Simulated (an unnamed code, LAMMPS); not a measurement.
# Molecular dynamics of glassy 58SiO2-12Al2O3-15BaO-15Li2O (mol %) (102 atoms), part 3 of 3

Wanted: a short trajectory of glassy 58SiO2-12Al2O3-15BaO-15Li2O (mol %) (102 atoms) with its pair distributions.

unnamed code; Kohn-Sham DFT, RPBE, PAW (set soft_2), plane waves.

The cell: 19 Si, 8 Al, 5 Ba, 10 Li and 60 O. The quench rate of 10 K/ps far exceeds what a furnace or splat quench reaches. The starting topology of bonds comes from the classical model. Sampling is at Γ alone, for a cell whose shortest periodic width is 11 Å. No spin–orbit coupling is included.

So far, density (g/cm³): step 4 (local order late in the run) 3.14.

## Step 5: Single point at the last frame (continued)

Electrostatic potential energy in the ac plane at fractional y = 0.562, with atoms of Si and Al and Ba and Li and O within 0.2 Å of it. With pseudopotentials it is smooth inside the atoms' cores, unlike the true potential.

Values in eV, 13 rows by 16 columns, each cell a mean:
```
  5   9   8   6   0   2   8  10  11   9   6   5   9   8 -11 -19
  7   7   4   5   7   7   7   8  10  10   8   8  -2   2   1  -3
  9   2 -20  -2   6  -3 -17 -12   4  10  11  11   8   9   9   8
  8   2 -21  -1   5 -19 -35 -31  -4   8  11  11  10   9   6   6
  7  10  10  10   7  -5 -20 -15   3   9  10  10   9   5   1   2
  9  11  10   9   8   7   5   6   8   7   5   8   8   6   3   4
 10   8  -2  -5   2   8   9  10   7 -12 -27  -7   7   8   7   8
 10   4  -7  -3  -4   7  10  10   7 -13 -28 -15   2  10   9   9
  9   4   0  -2   4   5   7   8   9   7   3 -30 -22   9   9   9
 -8 -13   2   8   8   4  -1   4   9  10   8  -4  -8  -1   7   6
-30 -35  -8   7   8  -3 -21   1   7   8   6  -7  -3  -8 -14 -12
 -6 -10   2   7   3  -7 -24   1   4   5   4   0  -3   1 -14 -10
  8   9   8   4  -8  -5   6   8   7   8   7   7   8   8   6   5
```
Columns run along a (10.9 Å; values clipped at the 3rd and 97th percentile), rows up along c (10.9 Å). Atoms in or near the plane, at fractional coordinates: Si at (0.06, 0.19), Al at (0.77, 0.19), Al at (0.19, 0.43), Ba at (0.41, 0.72), Li at (0.94, 0.94), O at (0.15, 0.76), O at (0.73, 0.34), O at (0.39, 0.14).

Valence density in the ac plane at fractional y = 0.562, with atoms of Si and Al and Ba and Li and O within 0.2 Å of it. It is the smooth field of the valence electrons, not physical close to the nuclei.

Ten steps, logarithmic in the rise over the least value, from '_' (0.0 e/Å³) to '@' (6.5 e/Å³), each cell a mean:
```
..__......::::--++++==::..____..........::::::::::::..::##%%++
..__........::==++++==::..__....::::::::::::::--====--==%%@@##
........::::::--====--::......::::--::::..::--++****++--++**==
....::--====--::::::::::::::::::::::........--++####++--....__
__..--**####**--::::--==++++++--::..______..::--====--::..____
__::==##@@@@##==::--++********++--..__________..::::....______
..::==**%%%%**==::--++**++==****==..__________________........
....::--====--::..--++********++--..________________..::::::::
..............____..--++++**++==::......____________..::----::
..............______..::----::....::::::::....______..::----::
....::----::::....____________....--======::....______........
....::--==--::::....__________..::--++++==--::....____________
__..::----::::..::::....______..::--====------::..____________
__..::::::......------::..__..::::----::--==++==--::__________
__..::----::..--==++++==::....::::::::--++**%%%%**--..________
..--==++==--::--==++++==--..........::--++##@@@@%%++::________
::==++**++--::::--====--::............::==**%%%%##==::______..
--==++++==--......::::----::....______..::--++++==--::....::::
------==--::..__..::--++++==--..________..::::::..::--========
==::..----::......--++##%%##++::..____..::--::....::==##%%%%**
++----====--::....--**@@@@%%**--....::--======--::--++##@@@@##
----==++++==--::::--++##%%##==::....::==++**++--::::--**####++
::::--==++==--::::::--====--::......::--++++==--......------::
__..::------::--------::::..______....::------::..____........
```
Columns run along a (10.9 Å), rows up along c (10.9 Å). Atoms in or near the plane, at fractional coordinates: Si at (0.06, 0.19), Al at (0.77, 0.19), Al at (0.19, 0.43), Ba at (0.41, 0.72), Li at (0.94, 0.94), O at (0.15, 0.76), O at (0.73, 0.34), O at (0.39, 0.14).

Mean Löwdin charges: Al +1.28, Ba +1.90, Li +0.81, O -0.88, Si +1.67 e (they miss 1.2 % of the electrons, so they add up to more than the cell's charge).

The surroundings of Si13, which bears the longest force, nearest first, numbered as they follow in the input and with coordinates relative to it.

| atom | x | y | z | distance (Å) | bonds | Löwdin charge (e) | Fx | Fy | Fz (eV/Å) |
| --- | --- | --- | --- | --- | --- | --- | --- | --- | --- |
| Si13 | 0.00 | 0.00 | 0.00 | 0.00 | 4 | 1.59 | 3.20 | 3.77 | -0.90 |
| O74 | -1.24 | -0.59 | 0.79 | 1.59 | 5 | -0.91 | -2.06 | -1.35 | 1.84 |
| O88 | -0.49 | 0.45 | -1.52 | 1.66 | 4 | -0.99 | 0.02 | 0.12 | 0.08 |
| O68 | 0.24 | 1.39 | 0.95 | 1.70 | 3 | -1.02 | -0.19 | -1.32 | -1.48 |
| O81 | 1.50 | -0.92 | -0.04 | 1.76 | 2 | -0.80 | -2.66 | 0.97 | -0.43 |
| Li42 | -0.71 | 0.72 | 2.34 | 2.55 | 4 | 0.79 | 0.74 | 0.31 | -0.67 |
| Al25 | -2.14 | -2.02 | 0.23 | 2.95 | 4 | 1.19 | -0.87 | 1.20 | -0.12 |
| O94 | -0.80 | -2.83 | -0.47 | 2.98 | 3 | -0.87 | 0.36 | -0.62 | 0.40 |

The column of bonds counts only the pairs O-Si within 2.16 Å, O-Li within 2.58 Å, O-Al within 2.27 Å, O-Ba within 3.52 Å; other neighbours, such as metal atoms beside each other in a compound, aren't counted, and periodic images can show an atom twice.

## Step 6: Results

| Item | Value |
| --- | --- |
| mean temperature, second half | 554.2 K |
| temperature swing, second half | 28.23 K |
| slope of the conserved energy against time, by least squares | 0.1534 meV/atom/ps |
| free energy per atom | -809.6409 eV/atom |
| pressure | 4.584 GPa |
| r.m.s. force component | 1.144 eV/Å |
| gap (highest filled to lowest empty level) | 3.549 eV |
| wall time of the 2 DFT runs | 27 min |

**Reading.** Over the second half of 202 fs the temperature averages 554 K with swings of 28 K r.m.s. The conserved energy stays within 0.084 meV/atom, peak to peak. The run spans 0.20 ps, too short for its means to be equilibrium values. 78 % of the oxygens bridge two formers (Si and Al) and 20 % are non-bridging; 2 % join three. Between filled and empty levels lie 3.55 eV (at Γ alone); a semilocal functional tends to put such gaps too low. In a disordered cell it changes from sample to sample, and tail or defect levels can set it.

**Limits.** The pressure of 4.6 GPa is that of one thermal frame at a volume set beforehand, without the kinetic term.

Wall times in the study that this comes from, which may hold more runs than are used here (Ba5Li10Al8Si19O60, 102 atoms), on shared hosts:

| program | run | level | k-mesh | cutoff | hardware | wall time |
| --- | --- | --- | --- | --- | --- | --- |
| unnamed code | dynamics of 202 steps | RPBE | 1×1×1 | 420 eV | 4 threads of Arm Neoverse V1 | 27 min |
| unnamed code | SCF and DOS | RPBE | 1×1×1 | 420 eV | 4 threads of Arm Neoverse V1 | 27 s |

[Logs are printed without paths, hosts, clocks, repeated set-up lines and the standing remarks that a program may print on its own settings, such as how far it seeks lower states.]

[Hosts, paths, dates, database ids (printed as entryN), source tags and the programs' standing remarks are cut or masked in the printed files.]
